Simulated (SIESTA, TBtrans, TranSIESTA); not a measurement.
# Sb chain with an S atom on top of one atom: electron transport, part 4 of 4

Wanted: T(E) and the current-voltage curve of Sb chain with an S atom on top of one atom. The current runs along the third cell vector; the first and last atoms are layers of the leads.

SIESTA 5.4.2, TranSIESTA 5.4.2 and TBtrans 5.4.2; PBEsol, numerical atomic orbitals (DZP), PseudoDojo norm-conserving files converted to PSML; Green functions with half-infinite leads (the session's first sound run).

So far, transmission at the Fermi level: 1.85 in steps 4, 6, 8 and 10.

**12. Transmission and current under bias, bias 0.8 V**

This step: PBEsol, numerical atomic orbitals (DZP), PseudoDojo norm-conserving files converted to PSML; open system by non-equilibrium Green functions (TBtrans 5.4.2).

File TBT.fdf:

```
TS.Voltage 0.8 eV
%block TBT.k
  1 0 0 0.0
  0 1 0 0.0
  0 0 1 0.0
%endblock TBT.k
%block TBT.Contour.line
  from -2.0125 eV to 2.0125 eV
  delta 0.025 eV
  method mid-rule
%endblock TBT.Contour.line
TBT.T.Bulk true
TBT.DOS.Gf true
TBT.T.Eig 3
TBT.Elecs.Eta 0.0001 eV
TBT.DOS.A true
TBT.Current.Orb true
%include DEV.fdf
```

Run with:

```console
$ OMP_NUM_THREADS=1 mpirun -n 2 tbtrans TBT.fdf > main.tbt0.8.out
```

What it wrote:

```text
[set-up: chosen lines alone; mixer, timer, moment and ruler lines and repeats of a warning are left out throughout]
                           *  WELCOME TO TBtrans  *
reinit: Reading from file TBT.fdf
reinit: System Label: DEV
tbt: Number of transport k-points = 1
tbt: Electronic temperature (reference)             =  300.0000 K
tbt: Voltage                                        =    0.8000 Volts
tbt:           >> Electrodes <<
tbt: >> Left
tbt:   Chemical shift                               =    0.400000 eV
tbt:   Electronic temperature                       =  300.000000 K
[...]
tbt:   Chemical shift                               =   -0.400000 eV
tbt:   Electronic temperature                       =  300.000000 K
tbt:   Electrode self-energy imaginary Eta          =  0.1000E-03 eV
ts:              >> TBtrans contour <<
 Left principal cell is perfect!
 Right principal cell is perfect!
Region (6): [A]-device
  [ 4 -- 9 ]
  [ 1 -- 3 ]
  [ 4 -- 5 ]
  [ 10 -- 12 ]
  [ 8 -- 9 ]
Region (3): [TRI] device region
tbt: [memory] sum of electrode and sparse: 932.145 kB
tbt: Estimated file size of DEV.TBT.nc: 5.353 MB
[...]
Currents (ensure entire Fermi function window):
Left -> Right, V [V] / I [A]: 0.800000     V / 0.555807E-04 A
Left -> Right, V [V] / P [W]: 0.800000     V / -.208116E-04 W
```

Run time: 2.4 s. Hardware: 2 MPI ranks of Arm Neoverse V1, shared host; peak memory 0.2 GiB.

One spin; bias 0.8 V. Transmission against energy, zero at the mean Fermi level:

```tsv
energy (eV)	transmission
-2.000	0.447
-1.900	0.428
-1.800	0.471
-1.700	0.625
-1.600	0.784
-1.500	0.885
-1.400	0.941
-1.300	0.971
-1.200	1.63
-1.175	1.67
-1.100	1.58
-1.000	1.49
-0.900	1.44
-0.800	1.40
-0.700	1.37
-0.600	1.36
-0.500	1.38
-0.400	1.43
-0.300	1.51
-0.200	1.62
-0.100	1.73
0.000	1.84
0.100	1.92
0.200	1.98
0.300	2.02
0.400	2.04
0.500	2.06
0.600	2.07
0.700	2.08
0.800	2.08
0.900	2.08
1.000	2.07
1.100	2.06
1.200	2.05
1.300	2.04
1.400	2.01
1.500	1.96
1.600	1.01
1.700	1.00
1.800	1.00
1.900	1.000
2.000	1.000
```

The current is 111 μA for both spins, so I/V is 1.79 G0. TBtrans prints one spin, half of that.

**13. The open system under bias, bias 1 V**

This step: PBEsol, numerical atomic orbitals (DZP), PseudoDojo norm-conserving files converted to PSML; open system by non-equilibrium Green functions (TranSIESTA 5.4.2).

The bias moves on to 1 V from the last converged density.

File DEV.fdf:

```
SystemLabel DEV
NumberOfAtoms 12
NumberOfSpecies 2
%block ChemicalSpeciesLabel
  1 51 Sb
  2 16 S
%endblock ChemicalSpeciesLabel
LatticeConstant 1.0 Ang
%block LatticeVectors
  9.000000 0.000000 0.000000
  0.000000 9.000000 0.000000
  0.000000 0.000000 30.250000
%endblock LatticeVectors
AtomicCoordinatesFormat Ang
%block AtomicCoordinatesAndAtomicSpecies
  4.500000 4.500000 1.375000 1
  4.500000 4.500000 4.125000 1
  4.500000 4.500000 6.875000 1
  4.500000 4.500000 9.625000 1
  4.500000 4.500000 12.375000 1
  4.500000 4.500000 15.125000 1
  6.727300 4.500000 15.125000 2
  4.500000 4.500000 17.875000 1
  4.500000 4.500000 20.625000 1
  4.500000 4.500000 23.375000 1
  4.500000 4.500000 26.125000 1
  4.500000 4.500000 28.875000 1
%endblock AtomicCoordinatesAndAtomicSpecies
XC.Functional GGA
XC.Authors PBEsol
PAO.BasisSize DZP
PAO.EnergyShift 0.01 Ry
PAO.SplitNorm 0.15
Mesh.Cutoff 250 Ry
ElectronicTemperature 300 K
Spin non-polarized
MaxSCFIterations 120
SCF.MustConverge true
SCF.DM.Tolerance 0.002
SCF.H.Tolerance 0.03 eV
TS.SCF.DM.Tolerance 0.0001
TS.SCF.H.Tolerance 3.675e-04 Ry
SCF.Mixer.Method Pulay
SCF.Mixer.Weight 0.1
SCF.Mixer.History 4
WriteMullikenPop 1
%block kgrid.MonkhorstPack
  1 0 0 0.0
  0 1 0 0.0
  0 0 5 0.0
%endblock kgrid.MonkhorstPack
%block TS.Elecs
  Left
  Right
%endblock TS.Elecs
%block TS.Elec.Left
  HS ELEC.TSHS
  chemical-potential Left
  semi-inf-direction -A3
  electrode-position 1
  bulk true
  Eta 0.0001 eV
  Out-of-core true
  tbt.Out-of-core false
%endblock TS.Elec.Left
%block TS.Elec.Right
  HS ELEC.TSHS
  chemical-potential Right
  semi-inf-direction +A3
  electrode-position end -1
  bulk true
  Eta 0.0001 eV
  Out-of-core true
  tbt.Out-of-core false
%endblock TS.Elec.Right
%block TS.ChemPots
  Left
  Right
%endblock TS.ChemPots
%block TS.ChemPot.Left
  mu V/2
  contour.eq
    begin
      C-Left
      T-Left
    end
%endblock TS.ChemPot.Left
%block TS.Contour.C-Left
  part circle
  from -50.0 eV + V/2 to -10 kT + V/2
  points 25
  method g-legendre
%endblock TS.Contour.C-Left
%block TS.Contour.T-Left
  part tail
  from prev to inf
  points 10
  method g-fermi
%endblock TS.Contour.T-Left
%block TS.ChemPot.Right
  mu -V/2
  contour.eq
    begin
      C-Right
      T-Right
    end
%endblock TS.ChemPot.Right
%block TS.Contour.C-Right
  part circle
  from -50.0 eV - V/2 to -10 kT - V/2
  points 25
  method g-legendre
%endblock TS.Contour.C-Right
%block TS.Contour.T-Right
  part tail
  from prev to inf
  points 10
  method g-fermi
%endblock TS.Contour.T-Right
TS.Elecs.Neglect.Principal true
TS.Contours.Eq.Pole 2.5 eV
%block TS.Contours.nEq
  neq
%endblock TS.Contours.nEq
%block TS.Contour.nEq.neq
  part line
  from -|V|/2 - 5 kT to |V|/2 + 5 kT
  delta 0.02 eV
  method mid-rule
%endblock TS.Contour.nEq.neq
SaveElectrostaticPotential true
DM.UseSaveDM true
SolutionMethod transiesta
TS.Voltage 1.0 eV
TS.SCF.dQ.Converge false
TS.Contours.nEq.Eta 0.005 eV
```

Run with:

```console
$ OMP_NUM_THREADS=1 mpirun -n 2 siesta DEV.fdf > main.scf1.out
```

What it wrote:

```text
[...]
initatomlists: Number of atoms, orbitals, and projectors:     12   211   216
siesta: k-grid: Number of k-points = 3
ts: Voltage                                         =    1.0000 Volts
Attempting to read DM, EDM from TSDE file... Succeeded...
InitMesh: MESH = 90 x 90 x 288 = 2332800
[...]
iscf     Eharris(eV)        E_KS(eV)     FreeEng(eV)     dDmax    Ef(eV) dHmax(eV)
[...]
ts-scf:    8   -32991.420130   -32991.420760   -32991.420760  0.000389 -4.391264  0.006401
ts-q:    80.047    44.021     0.975    44.021     0.952 -0.437E-02
[...]
ts-q:    80.047    44.021     0.975    44.021     0.952 -0.440E-02
ts-scf:   11   -32991.422728   -32991.421620   -32991.421620  0.000064 -4.391264  0.003628
[...]
SCF Convergence by DM+H criterion
max |DM_out - DM_in|         :     0.0000639463
max |H_out - H_in|      (eV) :     0.0036284200
     Q(TS) - Q(dev)          :    -0.0044034346
SCF cycle converged after 11 iterations
Total charge                  [Q]  :    170.99560
Excess charge                [dQ]  : -4.40343E-03
siesta:         Total =  -27441.294039
siesta:         Fermi =      -4.391264
dhscf: Vacuum level (max, mean) =    0.544472    0.037041 eV
Job completed
```

It took 22 s on 2 MPI ranks; peak memory 0.67 GiB.

Electrostatic, mean over the points within 1.5 Å of the atoms' projections. Table of potential energy less that at 0 V, bias 1 V by z:

```tsv
z (Å)	potential energy less that at 0 V, bias 1 V (eV)
0	0.500
1	0.488
2	0.475
3	0.463
4	0.452
5	0.445
6	0.445
7	0.459
8	0.422
9	0.306
10	0.231
11	0.191
12	0.240
13	0.192
14	0.0694
15	-0.0151
16	-0.0944
17	-0.218
18	-0.297
19	-0.231
20	-0.210
21	-0.274
22	-0.420
23	-0.485
24	-0.466
25	-0.457
26	-0.460
27	-0.467
28	-0.477
29	-0.489
30	-0.500
```

The open region is not held to a fixed charge; it ends 0.0044 electron under neutrality, which is small. Over a third of the bias falls in the electrode layers or within 2 Å of them; a longer scattering region was not tried.

**14. Comparing the runs**

The runs compared:

```tsv
bias (V)	excess charge of the open region (e)
0.2	-9.65e-5
0.4	-5.99e-4
0.6	-0.00162
0.8	-0.00291
1	-0.0044
```

The runs together. The potential energy less that at 0 V by z:

```tsv
z (Å)	0.2 (eV)	0.4 (eV)	0.6 (eV)	0.8 (eV)	1 (eV)
0	0.1000	0.200	0.300	0.400	0.500
2	0.0950	0.190	0.285	0.380	0.475
4	0.0908	0.181	0.272	0.362	0.452
6	0.0898	0.179	0.268	0.357	0.445
8	0.0863	0.172	0.256	0.339	0.422
10	0.0430	0.0872	0.133	0.181	0.231
12	0.0477	0.0945	0.141	0.190	0.240
14	0.0183	0.0348	0.0484	0.0602	0.0694
16	-0.0164	-0.0340	-0.0537	-0.0741	-0.0944
18	-0.0526	-0.108	-0.168	-0.231	-0.297
20	-0.0395	-0.0789	-0.121	-0.165	-0.210
22	-0.0818	-0.164	-0.249	-0.334	-0.420
24	-0.0916	-0.184	-0.277	-0.371	-0.466
26	-0.0913	-0.183	-0.275	-0.367	-0.460
28	-0.0952	-0.190	-0.286	-0.382	-0.477
30	-0.100	-0.200	-0.300	-0.400	-0.500
```

**15. Transmission and current under bias, bias 1 V**

This step: PBEsol, numerical atomic orbitals (DZP), PseudoDojo norm-conserving files converted to PSML; open system by non-equilibrium Green functions (TBtrans 5.4.2).

TBT.fdf: that of step 12 with these lines changed.

```diff
@@ -1,2 +1,2 @@
-TS.Voltage 0.8 eV
+TS.Voltage 1.0 eV
 %block TBT.k
```

Run with:

```console
$ OMP_NUM_THREADS=1 mpirun -n 2 tbtrans TBT.fdf > main.tbt1.out
```

What it wrote:

```text
[set-up: chosen lines alone; mixer, timer, moment and ruler lines and repeats of a warning are left out throughout]
                           *  WELCOME TO TBtrans  *
reinit: Reading from file TBT.fdf
reinit: System Label: DEV
tbt: Number of transport k-points = 1
tbt: Electronic temperature (reference)             =  300.0000 K
tbt: Voltage                                        =    1.0000 Volts
tbt:           >> Electrodes <<
tbt: >> Left
tbt:   Chemical shift                               =    0.500000 eV
tbt:   Electronic temperature                       =  300.000000 K
[...]
tbt:   Chemical shift                               =   -0.500000 eV
tbt:   Electronic temperature                       =  300.000000 K
tbt:   Electrode self-energy imaginary Eta          =  0.1000E-03 eV
ts:              >> TBtrans contour <<
 Left principal cell is perfect!
 Right principal cell is perfect!
Region (6): [A]-device
  [ 4 -- 9 ]
  [ 1 -- 3 ]
  [ 4 -- 5 ]
  [ 10 -- 12 ]
  [ 8 -- 9 ]
Region (3): [TRI] device region
tbt: [memory] sum of electrode and sparse: 932.145 kB
tbt: Estimated file size of DEV.TBT.nc: 5.353 MB
[...]
Currents (ensure entire Fermi function window):
Left -> Right, V [V] / I [A]:  1.00000     V / 0.685516E-04 A
Left -> Right, V [V] / P [W]:  1.00000     V / -.316563E-04 W
```

Wall time 2.4 s (2 MPI ranks); peak memory 0.2 GiB.

One spin; bias 1 V. Table of transmission by energy, zero at the mean Fermi level:

```tsv
energy (eV)	transmission
-2.000	0.512
-1.900	0.472
-1.800	0.523
-1.700	0.668
-1.600	0.809
-1.500	0.898
-1.400	0.946
-1.300	0.971
-1.200	0.985
-1.100	1.73
-1.075	1.75
-1.000	1.57
-0.900	1.47
-0.800	1.41
-0.700	1.37
-0.600	1.36
-0.500	1.37
-0.400	1.42
-0.300	1.49
-0.200	1.60
-0.100	1.71
0.000	1.82
0.100	1.91
0.200	1.97
0.300	2.01
0.400	2.04
0.500	2.06
0.600	2.07
0.700	2.08
0.800	2.08
0.900	2.08
1.000	2.07
1.100	2.06
1.200	2.04
1.300	2.01
1.400	1.93
1.500	1.01
1.600	1.00
1.700	1.00
1.800	1.000
1.900	1.000
2.000	1.000
```

The current is 137 μA for both spins, so I/V is 1.77 G0. TBtrans prints one spin, half of that.

**16. Side by side**

Results by setting:

```tsv
bias (V)	current (A, both spins)
0.2	2.86e-5
0.4	5.69e-5
0.6	8.44e-5
0.8	1.11e-4
1	1.37e-4
```

The runs together. The transmission by energy, zero at the mean Fermi level:

```tsv
energy (eV)	0.2	0.4	0.6	0.8	1
-2.000	0.523	0.510	0.487	0.447	0.512
-1.800	0.0740	0.106	0.399	0.471	0.523
-1.600	0.770	0.760	0.766	0.784	0.809
-1.400	1.37	1.12	0.941	0.941	0.946
-1.200	1.44	1.47	1.53	1.63	0.985
-1.000	1.43	1.44	1.46	1.49	1.57
-0.800	1.39	1.39	1.39	1.40	1.41
-0.600	1.37	1.37	1.37	1.36	1.36
-0.400	1.44	1.44	1.44	1.43	1.42
-0.200	1.64	1.64	1.63	1.62	1.60
0.000	1.85	1.85	1.85	1.84	1.82
0.200	1.98	1.98	1.98	1.98	1.97
0.400	2.05	2.05	2.05	2.04	2.04
0.600	2.07	2.07	2.07	2.07	2.07
0.775	2.07	2.07	2.08	2.08	2.08
0.800	2.07	2.07	2.08	2.08	2.08
1.000	2.07	2.07	2.07	2.07	2.07
1.200	2.06	2.06	2.06	2.05	2.04
1.400	2.05	2.05	2.04	2.01	1.93
1.600	2.04	2.03	1.98	1.01	1.00
1.800	1.99	1.01	1.00	1.00	1.000
2.000	1.00	1.00	1.000	1.000	1.000
```

**17. The I-V curve**

This step: PBEsol, numerical atomic orbitals (DZP), PseudoDojo norm-conserving files converted to PSML; open system by non-equilibrium Green functions (SIESTA post-processed).

The currents of all voltages are gathered, beside the estimate that a fixed zero-bias T(E) would give.

Table of current through one cell, both spins by bias:

```tsv
bias (V)	self-consistent (μA)	from the zero-bias transmission (μA)
0.000	0	0
0.200	28.6	28.6
0.400	56.9	57.0
0.600	84.4	84.8
0.800	111	112
1.000	137	139
```

**18. Self-consistent junction, 0 V: negf = false and bias = [0]**

This step: PBEsol, numerical atomic orbitals (DZP), PseudoDojo norm-conserving files converted to PSML; periodic run of the junction (SIESTA 5.4.2).

Changed here: periodic cell. A periodic run needs no contour and no self-energies in its cycle; at zero bias it agrees with the open one where the leads screen well.

DEV.fdf: that of step 13 with these lines changed.

```diff
@@ -36,11 +36,9 @@
 Spin non-polarized
-MaxSCFIterations 120
+MaxSCFIterations 200
 SCF.MustConverge true
-SCF.DM.Tolerance 0.002
-SCF.H.Tolerance 0.03 eV
-TS.SCF.DM.Tolerance 0.0001
-TS.SCF.H.Tolerance 3.675e-04 Ry
+SCF.DM.Tolerance 0.0001
+SCF.H.Tolerance 0.001 eV
 SCF.Mixer.Method Pulay
 SCF.Mixer.Weight 0.1
-SCF.Mixer.History 4
+SCF.Mixer.History 10
 WriteMullikenPop 1
@@ -132,5 +130,3 @@
 DM.UseSaveDM true
-SolutionMethod transiesta
-TS.Voltage 1.0 eV
-TS.SCF.dQ.Converge false
-TS.Contours.nEq.Eta 0.005 eV
+SolutionMethod diagon
+TS.HS.Save true
```

Run with:

```console
$ OMP_NUM_THREADS=1 mpirun -n 2 siesta DEV.fdf > main.v0.scf0.out
```

What it wrote:

```text
[...]
initatomlists: Number of atoms, orbitals, and projectors:     12   211   216
siesta: k-grid: Number of k-points = 3
Attempting to read DM from file... Failed...
InitMesh: MESH = 90 x 90 x 288 = 2332800
[...]
iscf     Eharris(eV)        E_KS(eV)     FreeEng(eV)     dDmax    Ef(eV) dHmax(eV)
[...]
scf:   13   -27441.802139   -27441.802258   -27441.824753  0.001457 -4.344699  0.038449
   scf:   14   -27441.802346   -27441.802307   -27441.824786  0.000479 -4.344614  0.021378
   scf:   15   -27441.802377   -27441.802348   -27441.824800  0.000692 -4.344514  0.000615
   scf:   16   -27441.802350   -27441.802349   -27441.824800  0.000023 -4.344454  0.000507
[...]
SCF Convergence by DM+H criterion
max |DM_out - DM_in|         :     0.0000230294
max |H_out - H_in|      (eV) :     0.0005068992
SCF cycle converged after 16 iterations
siesta:         Total =  -27441.802349
siesta:         Fermi =      -4.344454
dhscf: Vacuum level (max, mean) =    0.277004    0.082377 eV
Job completed
```

The job ended after 25 s (2 MPI ranks; peak memory 0.68 GiB).

Numbers from this step:

- free energy: -27441.8248 eV
- Fermi energy: -4.344 eV
- lead step: -0.01656 eV

Counted from each run's Fermi level, the end layer's on-site energies lie 0.017 eV from those of the bulk electrode, a small step on average. The largest force on an atom between the electrode layers is 1.8 eV/Å, so this geometry lies well off its minimum at this level.

**19. Transmission at zero bias: negf = false and bias = [0]**

This step: PBEsol, numerical atomic orbitals (DZP), PseudoDojo norm-conserving files converted to PSML; Hamiltonian of the periodic cell between leads' self-energies (TBtrans 5.4.2).

TBT.fdf: that of step 15 with these lines changed.

```diff
@@ -1,2 +1,3 @@
-TS.Voltage 1.0 eV
+TS.Voltage 0 eV
+TBT.HS DEV.TSHS
 %block TBT.k
```

Run with:

```console
$ OMP_NUM_THREADS=1 mpirun -n 2 tbtrans TBT.fdf > main.v0.tbt0.out
```

What it wrote:

```text
[set-up: chosen lines alone; mixer, timer, moment and ruler lines and repeats of a warning are left out throughout]
                           *  WELCOME TO TBtrans  *
reinit: Reading from file TBT.fdf
reinit: System Label: DEV
tbt: Number of transport k-points = 1
tbt: Electronic temperature (reference)             =  300.0000 K
tbt: No applied bias
tbt:           >> Electrodes <<
tbt: >> Left
tbt:   Chemical shift                               =    0.000000 eV
tbt:   Electronic temperature                       =  300.000000 K
[...]
tbt:   Chemical shift                               =    0.000000 eV
tbt:   Electronic temperature                       =  300.000000 K
tbt:   Electrode self-energy imaginary Eta          =  0.1000E-03 eV
ts:              >> TBtrans contour <<
 Left principal cell is perfect!
 Right principal cell is perfect!
Region (6): [A]-device
  [ 4 -- 9 ]
  [ 1 -- 3 ]
  [ 4 -- 5 ]
  [ 10 -- 12 ]
  [ 8 -- 9 ]
Region (3): [TRI] device region
tbt: [memory] sum of electrode and sparse: 932.145 kB
tbt: Estimated file size of DEV.TBT.nc: 5.353 MB
[...]
Currents (ensure entire Fermi function window):
Left -> Right, V [V] / I [A]:  0.00000     V /  0.00000     A
Left -> Right, V [V] / P [W]:  0.00000     V /  0.00000     W
```

It took 2.5 s on 2 MPI ranks; peak memory 0.2 GiB.

Numbers from this step:

```yaml
transmission_at_the_fermi_level: 1.900
conductance: 1.897 G₀
thermopower: -3.158 μV/K
```

One spin. Table of transmission by energy, zero at the Fermi level:

```tsv
energy (eV)	transmission
-2.000	0.480
-1.800	0.0240
-1.600	0.895
-1.400	1.38
-1.200	1.42
-1.000	1.40
-0.800	1.36
-0.600	1.35
-0.400	1.46
-0.200	1.69
0.000	1.90
0.200	2.02
0.400	2.06
0.600	2.07
0.650	2.07
0.800	2.07
1.000	2.07
1.200	2.06
1.400	2.05
1.600	2.04
1.800	1.99
2.000	1.000
```

The conductance is 1.90 G0, 2.4 % over that of the case first run. The largest eigenchannels at the Fermi level pass 1.00, 0.61 and 0.29.

**20. Results**

```json
{
 "conductance, first run": "1.85 G₀",
 "conductance, periodic cell": "1.90 G₀",
 "current at 1 V, first run": "137 μA"
}
```

The junction conducts 1.85 G0 at zero bias and carries 137 μA at 1 V. In the case first run the junction passes 62 % of what the lead's channels allow. At 1 V the self-consistent current is 0.99 times what the zero-bias transmission gives. The geometry stands as built, unrelaxed; at zero bias the first case bears forces up to 1.9 eV/Å on atoms away from the electrode layers. The leads are evenly spaced chains of single atoms, an idealisation: real ones can dimerise or buckle, and some carry moments. Of the session's 17 records, 1 is not shown: repeated electrode runs and relaxations, cycles of the same form as earlier ones, some side tests of settings, or summaries that rest on unsound runs.

[Logs are printed without paths, hosts, clocks, repeated set-up lines and the standing remarks that a program may print on its own settings, such as how far it seeks lower states.]

[Hosts, paths, dates, database ids (printed as entryN), source tags and the programs' standing remarks are cut or masked in the printed files.]

[The hand estimate by Mott's formula is printed only where it lies within 25 % of the full integral.]
